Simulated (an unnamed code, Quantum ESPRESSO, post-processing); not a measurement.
# honeycomb BeS, 1 layer: response to a perpendicular field, part 2 of 2

Aim: how honeycomb BeS, 1 layer screens a field along its normal, and what the field does to its bands.

Quantum ESPRESSO 7.5; plane-wave DFT, PBE, GBRV ultrasoft pseudopotentials; geometry and cross-check by the unnamed code with PAW datasets.

So far. Step 13 (Bands along a path: field -0.2 V/Å): Along this path the valence top lies at K and the conduction bottom at M. Step 14 (Valence density): The density integrates to 10.000 electrons, as the 10 of the input ask.

## Step 16: Charge moved by a field of 0.2 V/Å (continued)

Running integral, electrons below z against z:

| z (Å) | running integral, electrons below z (e/Å²) |
| --- | --- |
| 3.0 | 3.9e-8 |
| 3.5 | 1.4e-7 |
| 4.0 | 5.1e-7 |
| 4.5 | 1.8e-6 |
| 5.0 | 6.0e-6 |
| 5.5 | 1.9e-5 |
| 6.0 | 5.8e-5 |
| 6.5 | 1.6e-4 |
| 7.0 | 3.9e-4 |
| 7.5 | 7.6e-4 |
| 8.0 | 0.00101 |
| 8.5 | 0.00103 |
| 9.0 | 9.8e-4 |
| 9.5 | 6.6e-4 |
| 10.0 | 3.1e-4 |
| 10.5 | 1.2e-4 |
| 11.0 | 4.0e-5 |
| 11.5 | 1.3e-5 |
| 12.0 | 3.7e-6 |
| 12.5 | 1.0e-6 |
| 13.0 | 2.7e-7 |
| 13.5 | 6.9e-8 |

## Step 17: Polarisability from the dipole between 0 and 0.1 V/A

Numbers from this step:

```
change of slope in the vacuum : 0.10000 eV/Å
polarisability a cell         : 2.063 Å³
sheet polarisability 4πα/A    : 2.508 Å
```

The change of the potential energy, second field less first by z:

z (Å), change of the potential energy, second field less first (eV) and a bar from the least value:
```
        0     -0.362 ######
        1     -0.624 
        2     -0.524 ##
        3     -0.424 #####
        4     -0.324 #######
        5     -0.224 ##########
        6     -0.126 ############
        7     -0.041 ##############
        8     -0.004 ###############
        9      0.004 ###############
       10      0.041 ################
       11      0.127 ##################
       12      0.225 ####################
       13      0.325 #######################
       14      0.425 #########################
       15      0.525 ############################
       16      0.625 ##############################
```

## Step 18: Dipole against field

Dipole along the normal, dipole moment against applied field:

| applied field (V/Å) | dipole along the normal, dipole moment (e·Å) |
| --- | --- |
| -0.200 | -0.0287 |
| 0.000 | 0 |
| 0.100 | 0.0143 |
| 0.200 | 0.0287 |

## Step 19: The same in the unnamed code: field 0.1 V/Å

As a check, the same structure is run in the unnamed code.

Level of this step: plane-wave DFT, PBE, unnamed-code PAW (unnamed code).

Contents of input.yaml:

```yaml
crystal:
  lattice:
    - [3.4543536414, 0.0, 0.0]
    - [-1.7271768207, 2.9915580071, 0.0]
    - [0.0, 0.0, 17.0]
  atoms:
    - { symbol: S, position: [0.6666666667, 0.3333333333, 0.5000001871] }
    - { symbol: Be, position: [0.3333333333, 0.6666666667, 0.4999998129] }
kpoints:
  mp_grid: { grid: [12, 12, 1] }
hamiltonian:
  xc: pbe
scf:
  occupations: { method: fermi_dirac, width: 0.054 }
  convergence: { dr2_threshold: 1.0e-09 }
efield:
  axis: 3
  dipole_correction: true
  ramp_position: 0.97
  ramp_width: 0.04
  amplitude: 0.1
output:
  write_potential: true
  write_density: true
  volumetric_format: npy
```

Started as:

```sh
$ dft run input.yaml --threads 2 --pin off --max-ram 4096MiB --backend cpu --events-out ev --progress --plain --runs-dir out
```

Wall time 3.1 s (2 threads of Arm Neoverse V1, shared host); peak memory 0.35 GiB; 5.7 s of CPU time.

Read from the output:

| Quantity | Value |
| --- | --- |
| free energy | -996.5579 eV |
| Fermi energy | -2.353 eV |
| dipole along the normal | 0.01434 e·Å |

At 0.1 V/Å the unnamed code's dipole is 0.0143 e Å against 0.0143 from pw.x.

## Step 20: The same in the unnamed code: field -0.1 V/Å

input.yaml, as its differences from the input of step 19:

```diff
@@ -20,3 +20,3 @@
   ramp_width: 0.04
-  amplitude: 0.1
+  amplitude: -0.1
 output:
```

Wall time 3 s (2 threads); peak memory 0.35 GiB; 5.6 s of CPU time.

Read from the output:

```
Fermi energy            : -2.382 eV
dipole along the normal : -0.01434 e·Å
```

## Step 21: Dipole against field, the unnamed code

Dipole along the normal, dipole moment against applied field:

| applied field (V/Å) | dipole along the normal, dipole moment (e·Å) |
| --- | --- |
| -0.1000 | -0.0143 |
| 0.0000 | -1.7e-6 |
| 0.1000 | 0.0143 |

## Step 22: SCF with pw.x, with nosym = True

How much does a setting matter? One run is repeated with a change.

Level of this step: plane-wave DFT, PBE, GBRV ultrasoft pseudopotentials (Quantum ESPRESSO 7.5).

Contents of f1.w0.in:

```
&control
  prefix = 'f1.w0'
  outdir = './out'
  pseudo_dir = './pseudo'
  calculation = 'scf'
  tprnfor = .true.
  tefield = .true.
  dipfield = .true.
/
&system
  ibrav = 0
  nat = 2
  ntyp = 2
  ecutwfc = 40
  ecutrho = 200
  occupations = 'smearing'
  smearing = 'fd'
  degauss = 0.004
  edir = 3
  emaxpos = 0.97
  eopreg = 0.04
  eamp = 0.00194469
  nosym = .true.
/
&electrons
  conv_thr = 1e-09
  mixing_beta = 0.4
  electron_maxstep = 120
  mixing_mode = 'plain'
/
ATOMIC_SPECIES
  S   32.0600  s_pbe_v1.4.uspp.F.UPF
  Be  9.0122  be_pbe_v1.4.uspp.F.UPF
CELL_PARAMETERS angstrom
  3.45435364144082 -0.00000000000000 -0.00000000000000
  -1.72717682072041 2.99155800714304 -0.00000000000000
  -0.00000000000000 -0.00000000000000 17.00000000000000
ATOMIC_POSITIONS crystal
  S   0.666666666667 0.333333333333 0.500000187071
  Be  0.333333333333 0.666666666667 0.499999812929
K_POINTS automatic
  12 12 1 0 0 0
```

Started as:

```sh
$ OMP_NUM_THREADS=1 mpirun -n 2 pw.x -nk 2 -in f1.w0.in > f1.w0.out
```

Beside the run it was changed from:

| quantity | this run | unchanged run | difference |
| --- | --- | --- | --- |
| dipole along the normal (e·Å) | 0.01432 | 0.01432 | 0 |
| free energy (eV) | -713.9119 | -713.9119 | 0 |
| SCF iterations | 9 | 9 |  |

The free energy moves by +0 meV an atom.

This run starts from superposed atoms, the unchanged one from a saved density, so their iteration counts don't compare.

The physical values in this table stay within 0.05 %.

## Step 23: A check by hand

α = Δp/E = (0.01432 − (0.00000)) e Å / 0.1 V/Å = 0.1432 e Å²/V; times e/(4πε₀) = 14.40 V Å this is 2.063 Å³. With A = 10.334 Å², 4πα/A = 2.508 Å.

## Step 24: Results

* polarisability along the normal, a cell: 2.06 Å³
* sheet polarisability 4πα/A: 2.51 Å
* dipole without a field: 0 e·Å
* Kohn-Sham ionisation potential, upper face: 6.42 eV
* gap along the path at 0 V/Å: 4.48 eV
* gap along the path at 0.2 V/Å: 4.48 eV
* gap along the path at -0.2 V/Å: 4.48 eV

What this shows: The sheet answers a field with a polarisability of 2.06 Å³ a cell, or 4πα/A = 2.51 Å (PBE, GBRV ultrasoft). In pw.x the dipole follows the field linearly over the range tried. A perfect conductor 2.51 Å thick would screen alike; the outer atoms lie 0.00 Å apart. At 0.1 V/Å the sheet takes 0.251 eV off the potential drop. At 0.2 V/Å the gap along the path is unchanged within 0.01 eV. Quantum ESPRESSO and the unnamed code give 2.063 and 2.065 Å³ for the polarisability (pw.x from 0 and 0.1 V/Å, the unnamed code from ±0.1 V/Å), which agree. The ions stay at their zero-field places, so this is the electrons' response alone. Semilocal gaps are too small, and in strong fields empty levels can belong to the vacuum.

[Logs are printed without paths, hosts, clocks, repeated set-up lines and the standing remarks that a program may print on its own settings, such as how far it seeks lower states.]

[Hosts, paths, dates, database ids (printed as entryN), source tags and the programs' standing remarks are cut or masked in the printed files.]

[Maps of the electrostatic potential energy from the unnamed code leave out the sawtooth potential of an applied field or a dipole correction, so their vacuum need not be flat; planar profiles and work functions include it.]
